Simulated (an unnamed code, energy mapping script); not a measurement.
# EuCd2P2: energy mapping under PBEsol+U (1.2 eV), part 2 of 3

Aim: the exchange couplings of EuCd2P2 from the energies of a few collinear orders, and the ordering temperature that they give.

PBEsol with U = 1.2 eV on Eu f, ortho-atomic projectors; plane waves, U on orthogonalised atomic orbitals unless named otherwise, collinear spin, no spin–orbit coupling.

So far. Step 4 (Parallel start in cell A (10 atoms)): The run ends ferromagnetic.

### 5. Compensated +− start in cell A (10 atoms)

This order reverses 4 of the 6 neighbours at 4.34 Å and 2 of the 2 neighbours at 7.13 Å, counted for an average magnetic atom.

Input file input.yaml:

```yaml
crystal:
  lattice:
    - [-4.339728551, 0.0, 0.0]
    - [1.0e-09, 7.516630342, 0.0]
    - [2.169864275, -3.758315171, -7.13261692]
  atoms:
    - { symbol: Eu, position: [0.0, 0.0, 0.0], spin: 7.0 }
    - { symbol: Eu, position: [0.5, 0.5, 0.0], spin: -7.0 }
    - { symbol: Cd, position: [0.31920441, 0.985871076, 0.63840882] }
    - { symbol: Cd, position: [0.81920441, 0.485871077, 0.63840882] }
    - { symbol: Cd, position: [0.68079559, 0.014128924, 0.36159118] }
    - { symbol: Cd, position: [0.18079559, 0.514128923, 0.36159118] }
    - { symbol: P, position: [0.12351383, 0.790180496, 0.24702766] }
    - { symbol: P, position: [0.62351383, 0.290180497, 0.24702766] }
    - { symbol: P, position: [0.87648617, 0.209819504, 0.75297234] }
    - { symbol: P, position: [0.37648617, 0.709819503, 0.75297234] }
magnetization:
  spin_polarized: true
kpoints:
  mp_grid: { grid: [7, 4, 7] }
hamiltonian:
  xc: pbesol
  hubbard:
    sites:
      - { species: Eu, l: f, u_eff: 1.2 }
      - { site: 0, l: f, u_eff: 1.2, starting_ns: [{ spin: up, occupation_matrix: eu1_major }, { spin: down, occupation_matrix: eu1_minor }] }
      - { site: 1, l: f, u_eff: 1.2, starting_ns: [{ spin: up, occupation_matrix: eu1_minor }, { spin: down, occupation_matrix: eu1_major }] }
    projectors: ortho-atomic
    occupation_matrices:
      eu1_major:
        matrix:
          - [0.985, 0.0, 0.0, 0.0, 0.0, 0.0, 0.005]
          - [0.0, 0.979, 0.0, 0.0, -0.008, 0.0, 0.0]
          - [0.0, 0.0, 0.979, -0.008, 0.0, 0.0, 0.0]
          - [0.0, 0.0, -0.008, 0.975, 0.0, 0.0, 0.0]
          - [0.0, -0.008, 0.0, 0.0, 0.975, 0.0, 0.0]
          - [0.0, 0.0, 0.0, 0.0, 0.0, 0.986, 0.0]
          - [0.005, 0.0, 0.0, 0.0, 0.0, 0.0, 0.971]
      eu1_minor:
        matrix:
          - [0.003, 0.0, 0.0, 0.0, 0.0, 0.0, -0.002]
          - [0.0, 0.002, 0.0, 0.0, 0.0, 0.0, 0.0]
          - [0.0, 0.0, 0.002, 0.0, 0.0, 0.0, 0.0]
          - [0.0, 0.0, 0.0, 0.005, 0.0, 0.0, 0.0]
          - [0.0, 0.0, 0.0, 0.0, 0.005, 0.0, 0.0]
          - [0.0, 0.0, 0.0, 0.0, 0.0, 0.002, 0.0]
          - [-0.002, 0.0, 0.0, 0.0, 0.0, 0.0, 0.003]
scf:
  occupations: { method: fermi_dirac, width: 0.1 }
output:
  eigenvalues: true
  write_density: true
  write_potential: true
  elf: true
  volumetric_format: npy
```

The run is started by

```
$ dft run input.yaml --threads 4 --pin off --max-ram 8192MiB --backend cpu --events-out ev --progress --plain --runs-dir out
```

Numbers of over 12 decimals in the logs are rounded to 6 here.

The program printed:

```text
[...]
Crystal: 10 atoms, lattice volume = 232.667 Å³
Basis set: ecut = 420 eV, 4545 PW (Γ)
Bands: 89, of which v1, the nominal top of the filled ones, is band 67 counted from 1 (66 counted from 0)
Symmetry: 4 space group operations
[...]
k-points: 60 of 196
[...]
Starting moments: Σ|m| = 14 μB on 2 of 10 sites
Starting magnetic order: antiferromagnet; a translation exchanges its spin sublattices: spin-degenerate at every k-point
[...]
WARN: the translation (0.5, 0.5, 0) carries every atom to within crystal.symmetry.tolerance of an atom of its element with the starting moment reversed, but both spin channels are solved: site 5 translated lies 1.00e-9 (fractional; 7.52e-9 Å) from site 4 (counted from 0 in this solve's list of atoms, which can differ from the deck's where the deck declares a space group, asks for a supercell or sets defects), and one [...]
SCF iter   1: F=—  HF=-53031.575723 eV  |F-HF|=—  |Δ(HF+E_count)|=         —  Δρ=1.69e-1 (↑1.69e-1 ↓1.69e-1)  dr2=2.14e1  dr2_m=5.88e1  M=-0.000 μB ∫|m|=14.780 μB  β_m=1.00  ethr=3.10e-3  ⟨swp⟩=6.4  Hψ=40329  notcnv=0  defer=8
[...]
SCF iter  10: F=—  HF=-53031.327374 eV  |F-HF|=—  |Δ(HF+E_count)|=   5.38e-2  Δρ=3.42e-4 (↑3.07e-4 ↓3.42e-4)  dr2=5.36e-4  dr2_m=1.05e-4  M=-0.001 μB ∫|m|=14.072 μB  β_m=0.30  ethr=4.94e-8  ⟨swp⟩=3.0  Hψ=22564  notcnv=0  defer=998
[...]
spin-set hold released at iteration 10 (settled: charge residual and site-moment steps within their bounds): the magnetisation degrees of freedom join the quasi-Newton model from the next iteration; the mixer history was flushed
SCF iter  11: F=—  HF=-53031.353786 eV  |F-HF|=—  |Δ(HF+E_count)|=   2.64e-2  Δρ=3.54e-4 (↑3.08e-4 ↓3.54e-4)  dr2=7.93e-5  dr2_m=2.17e-4  M=0.001 μB ∫|m|=14.067 μB  β_m=0.61  ethr=4.94e-8  ⟨swp⟩=3.0  Hψ=16854  notcnv=0  defer=998
[...]
SCF iter  19: F=-53031.380628 eV  HF=-53031.380628 eV  |F-HF|=3.33e-9  |Δ(HF+E_count)|=  7.20e-10  Δρ=1.13e-6 (↑7.06e-7 ↓1.13e-6)  dr2=4.44e-9  dr2_m=7.77e-10  M=0.000 μB ∫|m|=14.064 μB  ethr=1.95e-11  ⟨swp⟩=1.5  Hψ=28154  notcnv=0
SCF 1 converged in 19 iterations: F = -53031.380628 eV  dr2 = 4.44e-9
[...]
SCF converged after 19 iterations
[...]
Magnetization: 0.0000 μB (67.0000 up, 67.0000 down)
Absolute magnetization: 14.0680 μB (∫|ρ↑−ρ↓|, with the PAW one-centre terms)
[...]
Per-site moments (μB) at R_I (Å): [(6.789411, 1.263505), (-6.789405, 1.263505), (0.000813693, 1.087113), (-0.000813771, 1.087113), (0.000813693, 1.087113), (-0.000813771, 1.087113), (0.00991619, 1.087113), (-0.00991625, 1.087113), (0.00991619, 1.087113), (-0.00991625, 1.087113)]
Free energy (F): -53031.380628 eV
[...]
Internal energy: -53031.322397 eV  (E = F + TS)
E sigma→0 (E₀):  -53031.351513 eV
Entropy (-TS):   -0.058230 eV (-5.823 meV/atom)
Fermi energy:    11.348237 eV
[...]
--- Specified on-site occupations, and those of the state reported ---
  electrons in the specified blocks: 13.7440 specified, 13.7754 found
[...]
--- Band table (eV; the first three rows and the last of 120) ---
  k-point 0 ↑: bands = [... 63 lower, 10.8348, 11.0790, 11.1253, 11.1353, 11.1777, 11.5263, 11.6124, 12.5281, ... 18 higher]
  k-point 1 ↑: bands = [... 63 lower, 10.8299, 10.8645, 11.0451, 11.0827, 11.4101, 11.6629, 11.7683, 12.5349, ... 18 higher]
  k-point 2 ↑: bands = [... 63 lower, 10.8026, 10.8209, 10.9794, 11.0055, 11.3397, 11.6076, 12.1842, 12.7382, ... 18 higher]
  k-point 59 ↓: bands = [... 63 lower, 10.8022, 10.8064, 10.8416, 10.8562, 11.6624, 11.7358, 12.4585, 12.7758, ... 18 higher]
Occupation matrices written to <dir>
```

It took 79 s on 4 threads of Arm Neoverse V2, shared host; peak memory 2.3 GiB.

Spin moment in the sphere by atom:

| atom | spin moment in the sphere (μB) |
| --- | --- |
| Eu1 | 6.79 |
| Eu2 | -6.79 |
| Cd3 | 0.00 |
| Cd4 | 0.00 |
| Cd5 | 0.00 |
| Cd6 | 0.00 |
| P7 | 0.01 |
| P8 | -0.01 |
| P9 | 0.01 |
| P10 | -0.01 |

The run ends antiferromagnetic, 10.90 meV a magnetic atom above the parallel order of its cell (energies taken at zero occupation width, not the printed F).

Spin density in the ac plane at fractional y = 0.000, with atoms of Eu and Cd within 0.2 Å of it.

Ten even steps from '0' (0 e/Å³) to '9' (15 e/Å³), each cell a mean:
```
62000000000015
10000000000001
00000000000000
00000000000000
00000000000000
00000000000000
00000000000000
00000000000000
00000000000000
00000000000000
00000000000000
00000000000000
00000000000000
00000000000000
00000000000000
00000000000000
00000000000000
00000000000000
00000000000000
00000000000000
00000000000000
00000000000000
42000000000002
95000000000016
```
Columns run along a (4.3 Å), rows up along c (8.3 Å). Atoms in or near the plane, at fractional coordinates: Eu at (0.00, 0.00), Cd at (0.32, 0.64), Cd at (0.68, 0.36).

ELF in the ac plane at fractional y = 0.000, with atoms of Eu and Cd within 0.2 Å of it. It is the smooth field of the valence electrons, not physical close to the nuclei.

Ten even steps from '0' (0.05) to '9' (0.86), each cell a mean:
```
37840000003884
88510010003788
64100111001467
10001111100011
00111111110000
22122322112333
32235543123554
21368863124555
22479863134554
12467642134443
11244321122222
11111111111111
11111111123211
13333212355431
24554213688631
35554224798631
45553124665322
34432112343212
11111111221111
00000011111000
45310001110002
88741001100157
67862000001588
04961000002783
```
Columns run along a (4.3 Å), rows up along c (8.3 Å). Atoms in or near the plane, at fractional coordinates: Eu at (0.00, 0.00), Cd at (0.32, 0.64), Cd at (0.68, 0.36).

### 6. Another try at this order

The input is changed once more, to see how this run answers a poor choice.

input.yaml: that of step 5 with these lines changed.

```diff
@@ -19,3 +19,3 @@
 kpoints:
-  mp_grid: { grid: [7, 4, 7] }
+  Mp_grid: { grid: [7, 4, 7] }
 hamiltonian:
@@ -49,7 +49,4 @@
   occupations: { method: fermi_dirac, width: 0.1 }
+  max_iter: 50
 output:
   eigenvalues: true
-  write_density: true
-  write_potential: true
-  elf: true
-  volumetric_format: npy
```

The program printed:

```text
Error: YAML parse error: error: line 20 column 3: unknown field `Mp_grid`, expected one of mp_grid, list, band_path, initial_grid, further_shifts
  --> <input>:20:3
   |
18 |   spin_polarized: true
19 | kpoints:
20 |   Mp_grid: { grid: [7, 4, 7] }
   |   ^ unknown field `Mp_grid`, expected one of mp_grid, list, band_path, initial_grid, further_shifts
21 | hamiltonian:
22 |   xc: pbesol
   |
```

The job ended after 0.02 s (4 threads; peak memory 0.021 GiB).

The program refused the input before any cycle.

The program's message: “Error: YAML parse error: error: line 20 column 3: unknown field `Mp_grid`, expected one of mp_grid, list, band_path, initial_grid, further_shifts”

A key was misspelt on purpose.

### 7. Parallel start in cell B (10 atoms)

A new cell needs its own zero of energy.

This run holds the same structure in another cell (b 7.517 → 7.133 Å, c 8.349 → 7.517 Å, α 116.8 → 90.0°, β 105.1 → 90.0°).

Input file input.yaml:

```yaml
crystal:
  lattice:
    - [-4.339728551, 0.0, 0.0]
    - [0.0, 0.0, -7.13261692]
    - [-1.0e-09, -7.516630342, 0.0]
  atoms:
    - { symbol: Eu, position: [0.5, 0.0, 0.5], spin: 7.0 }
    - { symbol: Eu, position: [0.0, 0.0, 0.0], spin: 7.0 }
    - { symbol: Cd, position: [0.0, 0.63840882, 0.333333334] }
    - { symbol: Cd, position: [0.499999999, 0.63840882, 0.833333334] }
    - { symbol: Cd, position: [0.500000001, 0.36159118, 0.166666666] }
    - { symbol: Cd, position: [0.0, 0.36159118, 0.666666666] }
    - { symbol: P, position: [0.0, 0.24702766, 0.333333334] }
    - { symbol: P, position: [0.499999999, 0.24702766, 0.833333334] }
    - { symbol: P, position: [0.500000001, 0.75297234, 0.166666666] }
    - { symbol: P, position: [0.0, 0.75297234, 0.666666666] }
magnetization:
  spin_polarized: true
kpoints:
  mp_grid: { grid: [6, 4, 4] }
hamiltonian:
  xc: pbesol
  hubbard:
    sites:
      - { species: Eu, l: f, u_eff: 1.2 }
      - { site: 0, l: f, u_eff: 1.2, starting_ns: [{ spin: up, occupation_matrix: eu1_major }, { spin: down, occupation_matrix: eu1_minor }] }
      - { site: 1, l: f, u_eff: 1.2, starting_ns: [{ spin: up, occupation_matrix: eu1_major }, { spin: down, occupation_matrix: eu1_minor }] }
    projectors: ortho-atomic
    occupation_matrices:
      eu1_major:
        matrix:
          - [0.985, 0.0, 0.0, 0.0, 0.0, 0.0, 0.005]
          - [0.0, 0.979, 0.0, 0.0, -0.008, 0.0, 0.0]
          - [0.0, 0.0, 0.979, -0.008, 0.0, 0.0, 0.0]
          - [0.0, 0.0, -0.008, 0.975, 0.0, 0.0, 0.0]
          - [0.0, -0.008, 0.0, 0.0, 0.975, 0.0, 0.0]
          - [0.0, 0.0, 0.0, 0.0, 0.0, 0.986, 0.0]
          - [0.005, 0.0, 0.0, 0.0, 0.0, 0.0, 0.971]
      eu1_minor:
        matrix:
          - [0.003, 0.0, 0.0, 0.0, 0.0, 0.0, -0.002]
          - [0.0, 0.002, 0.0, 0.0, 0.0, 0.0, 0.0]
          - [0.0, 0.0, 0.002, 0.0, 0.0, 0.0, 0.0]
          - [0.0, 0.0, 0.0, 0.005, 0.0, 0.0, 0.0]
          - [0.0, 0.0, 0.0, 0.0, 0.005, 0.0, 0.0]
          - [0.0, 0.0, 0.0, 0.0, 0.0, 0.002, 0.0]
          - [-0.002, 0.0, 0.0, 0.0, 0.0, 0.0, 0.003]
scf:
  occupations: { method: fermi_dirac, width: 0.1 }
output:
  eigenvalues: true
```

The program printed:

```text
[...]
Crystal: 10 atoms, lattice volume = 232.667 Å³
Basis set: ecut = 420 eV, 4561 PW (Γ)
Bands: 89, of which v1, the nominal top of the filled ones, is band 67 counted from 1 (66 counted from 0)
Symmetry: 8 space group operations
[...]
k-points: 40 of 96
[...]
Starting moments: Σ|m| = 14 μB on 2 of 10 sites
[...]
k-point 1 ↑: bands = [... 63 lower, 10.7022, 10.7093, 10.7116, 10.7162, 10.7327, 10.7717, 10.7981, 10.8445, ... 18 higher]
  k-point 2 ↑: bands = [... 63 lower, 10.7008, 10.7044, 10.7044, 10.7403, 10.7403, 10.7573, 10.7573, 10.8550, ... 18 higher]
  k-point 39 ↓: bands = [... 63 lower, 12.5317, 12.6539, 12.6539, 13.4718, 13.4718, 14.7915, 14.7915, 16.0235, ... 18 higher]
Occupation matrices written to <dir>
[key lines of the parts left out:]
SCF converged after 18 iterations
Magnetization: 13.9527 μB (73.9763 up, 60.0237 down)
Free energy (F): -53031.398352 eV
Fermi energy:    11.311801 eV
```

Elapsed: 48 s, on 4 threads; peak memory 1.7 GiB.

The run ends ferromagnetic. For each magnetic atom its energy differs from the parallel run of the first cell by 2.90 meV, an error that one common reference would have brought in.

### 8. Order 4: compensated +−, cell B of 10 atoms

This order reverses 4 of the 6 neighbours at 4.34 Å and 0 of the 2 neighbours at 7.13 Å, counted for an average magnetic atom.

input.yaml: that of step 7 with these lines changed.

```diff
@@ -7,3 +7,3 @@
     - { symbol: Eu, position: [0.5, 0.0, 0.5], spin: 7.0 }
-    - { symbol: Eu, position: [0.0, 0.0, 0.0], spin: 7.0 }
+    - { symbol: Eu, position: [0.0, 0.0, 0.0], spin: -7.0 }
     - { symbol: Cd, position: [0.0, 0.63840882, 0.333333334] }
@@ -26,3 +26,3 @@
       - { site: 0, l: f, u_eff: 1.2, starting_ns: [{ spin: up, occupation_matrix: eu1_major }, { spin: down, occupation_matrix: eu1_minor }] }
-      - { site: 1, l: f, u_eff: 1.2, starting_ns: [{ spin: up, occupation_matrix: eu1_major }, { spin: down, occupation_matrix: eu1_minor }] }
+      - { site: 1, l: f, u_eff: 1.2, starting_ns: [{ spin: up, occupation_matrix: eu1_minor }, { spin: down, occupation_matrix: eu1_major }] }
     projectors: ortho-atomic
```

The program printed:

```text
[...]
Crystal: 10 atoms, lattice volume = 232.667 Å³
Basis set: ecut = 420 eV, 4561 PW (Γ)
Bands: 89, of which v1, the nominal top of the filled ones, is band 67 counted from 1 (66 counted from 0)
Symmetry: 4 space group operations
[...]
k-points: 40 of 96
[...]
Starting moments: Σ|m| = 14 μB on 2 of 10 sites
[...]
k-point 1 ↑: bands = [... 63 lower, 10.8053, 10.8304, 10.9672, 10.9783, 11.6040, 11.7964, 12.0830, 12.8902, ... 18 higher]
  k-point 2 ↑: bands = [... 63 lower, 10.7840, 10.8003, 10.9015, 10.9158, 11.8262, 12.1495, 12.3839, 12.5450, ... 18 higher]
  k-point 39 ↓: bands = [... 63 lower, 10.8327, 10.8583, 10.8676, 10.8710, 11.6246, 11.6261, 12.4548, 12.5481, ... 18 higher]
Occupation matrices written to <dir>
[key lines of the parts left out:]
SCF converged after 20 iterations
Magnetization: 0.0000 μB (67.0000 up, 67.0000 down)
Free energy (F): -53031.375903 eV
Fermi energy:    11.328363 eV
```

Elapsed: 29 s, on 4 threads; peak memory 1.7 GiB.

The run ends antiferromagnetic, 11.60 meV a magnetic atom above the parallel order of its cell (energies taken at zero occupation width, not the printed F).

### 9. Order 5: parallel, cell C of 10 atoms

A new cell needs its own zero of energy.

This run holds the same structure in another cell (b 7.133 → 4.340 Å, c 7.517 → 14.265 Å, γ 90.0 → 120.0°).

Input file input.yaml:

```yaml
crystal:
  lattice:
    - [4.339728551, 0.0, 0.0]
    - [-2.169864275, 3.758315171, 0.0]
    - [0.0, 0.0, 14.26523384]
  atoms:
    - { symbol: Eu, position: [0.0, 0.0, 0.0], spin: 7.0 }
    - { symbol: Eu, position: [0.0, 0.0, 0.5], spin: 7.0 }
    - { symbol: Cd, position: [0.666666667, 0.333333333, 0.18079559] }
    - { symbol: Cd, position: [0.666666667, 0.333333333, 0.68079559] }
    - { symbol: Cd, position: [0.333333333, 0.666666667, 0.31920441] }
    - { symbol: Cd, position: [0.333333333, 0.666666667, 0.81920441] }
    - { symbol: P, position: [0.666666667, 0.333333333, 0.37648617] }
    - { symbol: P, position: [0.666666667, 0.333333333, 0.87648617] }
    - { symbol: P, position: [0.333333333, 0.666666667, 0.12351383] }
    - { symbol: P, position: [0.333333333, 0.666666667, 0.62351383] }
magnetization:
  spin_polarized: true
kpoints:
  mp_grid: { grid: [7, 7, 2] }
hamiltonian:
  xc: pbesol
  hubbard:
    sites:
      - { species: Eu, l: f, u_eff: 1.2 }
      - { site: 0, l: f, u_eff: 1.2, starting_ns: [{ spin: up, occupation_matrix: eu1_major }, { spin: down, occupation_matrix: eu1_minor }] }
      - { site: 1, l: f, u_eff: 1.2, starting_ns: [{ spin: up, occupation_matrix: eu1_major }, { spin: down, occupation_matrix: eu1_minor }] }
    projectors: ortho-atomic
    occupation_matrices:
      eu1_major:
        matrix:
          - [0.985, 0.0, 0.0, 0.0, 0.0, 0.0, 0.005]
          - [0.0, 0.979, 0.0, 0.0, -0.008, 0.0, 0.0]
          - [0.0, 0.0, 0.979, -0.008, 0.0, 0.0, 0.0]
          - [0.0, 0.0, -0.008, 0.975, 0.0, 0.0, 0.0]
          - [0.0, -0.008, 0.0, 0.0, 0.975, 0.0, 0.0]
          - [0.0, 0.0, 0.0, 0.0, 0.0, 0.986, 0.0]
          - [0.005, 0.0, 0.0, 0.0, 0.0, 0.0, 0.971]
      eu1_minor:
        matrix:
          - [0.003, 0.0, 0.0, 0.0, 0.0, 0.0, -0.002]
          - [0.0, 0.002, 0.0, 0.0, 0.0, 0.0, 0.0]
          - [0.0, 0.0, 0.002, 0.0, 0.0, 0.0, 0.0]
          - [0.0, 0.0, 0.0, 0.005, 0.0, 0.0, 0.0]
          - [0.0, 0.0, 0.0, 0.0, 0.005, 0.0, 0.0]
          - [0.0, 0.0, 0.0, 0.0, 0.0, 0.002, 0.0]
          - [-0.002, 0.0, 0.0, 0.0, 0.0, 0.0, 0.003]
scf:
  occupations: { method: fermi_dirac, width: 0.1 }
output:
  eigenvalues: true
```

The program printed:

```text
[...]
Crystal: 10 atoms, lattice volume = 232.667 Å³
Basis set: ecut = 420 eV, 4565 PW (Γ)
Bands: 89, of which v1, the nominal top of the filled ones, is band 67 counted from 1 (66 counted from 0)
Symmetry: 24 space group operations
[...]
k-points: 16 of 98
[...]
Starting moments: Σ|m| = 14 μB on 2 of 10 sites
[...]
k-point 1 ↑: bands = [... 63 lower, 10.7075, 10.7075, 10.7075, 10.7730, 10.7730, 10.7912, 10.7912, 11.1302, ... 18 higher]
  k-point 2 ↑: bands = [... 63 lower, 10.7086, 10.7089, 10.7111, 10.7683, 10.7696, 10.7839, 10.7984, 10.8224, ... 18 higher]
  k-point 15 ↓: bands = [... 63 lower, 13.1569, 13.9378, 13.9378, 14.2075, 14.2075, 14.7176, 14.7176, 15.1308, ... 18 higher]
Occupation matrices written to <dir>
[key lines of the parts left out:]
SCF converged after 18 iterations
Magnetization: 13.9537 μB (73.9768 up, 60.0232 down)
Free energy (F): -53031.396306 eV
Fermi energy:    11.308862 eV
```

Elapsed: 16 s, on 4 threads; peak memory 1.2 GiB; 60 s of CPU time.

The run ends ferromagnetic. For each magnetic atom its energy differs from the parallel run of the first cell by 4.48 meV, an error that one common reference would have brought in.

### 10. Run 6 (compensated +−; cell C, 10 atoms)

This order reverses 0 of the 6 neighbours at 4.34 Å and 2 of the 2 neighbours at 7.13 Å, counted for an average magnetic atom.

input.yaml: that of step 9 with these lines changed.

```diff
@@ -7,3 +7,3 @@
     - { symbol: Eu, position: [0.0, 0.0, 0.0], spin: 7.0 }
-    - { symbol: Eu, position: [0.0, 0.0, 0.5], spin: 7.0 }
+    - { symbol: Eu, position: [0.0, 0.0, 0.5], spin: -7.0 }
     - { symbol: Cd, position: [0.666666667, 0.333333333, 0.18079559] }
@@ -26,3 +26,3 @@
       - { site: 0, l: f, u_eff: 1.2, starting_ns: [{ spin: up, occupation_matrix: eu1_major }, { spin: down, occupation_matrix: eu1_minor }] }
-      - { site: 1, l: f, u_eff: 1.2, starting_ns: [{ spin: up, occupation_matrix: eu1_major }, { spin: down, occupation_matrix: eu1_minor }] }
+      - { site: 1, l: f, u_eff: 1.2, starting_ns: [{ spin: up, occupation_matrix: eu1_minor }, { spin: down, occupation_matrix: eu1_major }] }
     projectors: ortho-atomic
```

The program printed:

```text
[...]
Crystal: 10 atoms, lattice volume = 232.667 Å³
Basis set: ecut = 420 eV, 4565 PW (Γ)
Bands: 89, of which v1, the nominal top of the filled ones, is band 67 counted from 1 (66 counted from 0)
Symmetry: 12 space group operations
[...]
k-points: 16 of 98
[...]
Starting moments: Σ|m| = 14 μB on 2 of 10 sites
[...]
k-point 1 ↑: bands = [... 63 lower, 10.7810, 10.8141, 11.1401, 11.1401, 11.2630, 11.4722, 12.1117, 12.1134, ... 18 higher]
  k-point 2 ↑: bands = [... 63 lower, 10.7780, 10.8159, 10.9126, 10.9764, 11.8566, 12.0141, 12.1830, 12.7344, ... 18 higher]
  k-point 15 ↓: bands = [... 63 lower, 10.7201, 10.7444, 10.7529, 10.7817, 12.7476, 12.7966, 12.9831, 13.1066, ... 18 higher]
Occupation matrices written to <dir>
[key lines of the parts left out:]
SCF converged after 17 iterations
Magnetization: 0.0000 μB (67.0000 up, 67.0000 down)
Free energy (F): -53031.391441 eV
Fermi energy:    11.308919 eV
```

It took 8.4 s on 4 threads; peak memory 1.1 GiB.

The run ends antiferromagnetic, 2.67 meV a magnetic atom above the parallel order of its cell (energies taken at zero occupation width, not the printed F).

(Part 2 of 3 ends here.)

[Logs and program files are shortened in this print: banners, set-up blocks, solver, clock and traceback lines can be left out without a mark of their own.]

[Logs are printed without paths, hosts, clocks, repeated set-up lines and the standing remarks that a program may print on its own settings, such as how far it seeks lower states.]

[Hosts, paths, dates, database ids (printed as entryN), source tags and the programs' standing remarks are cut or masked in the printed files.]

[Where a cell is said to come from a database of computed structures, the database is the Materials Project.]
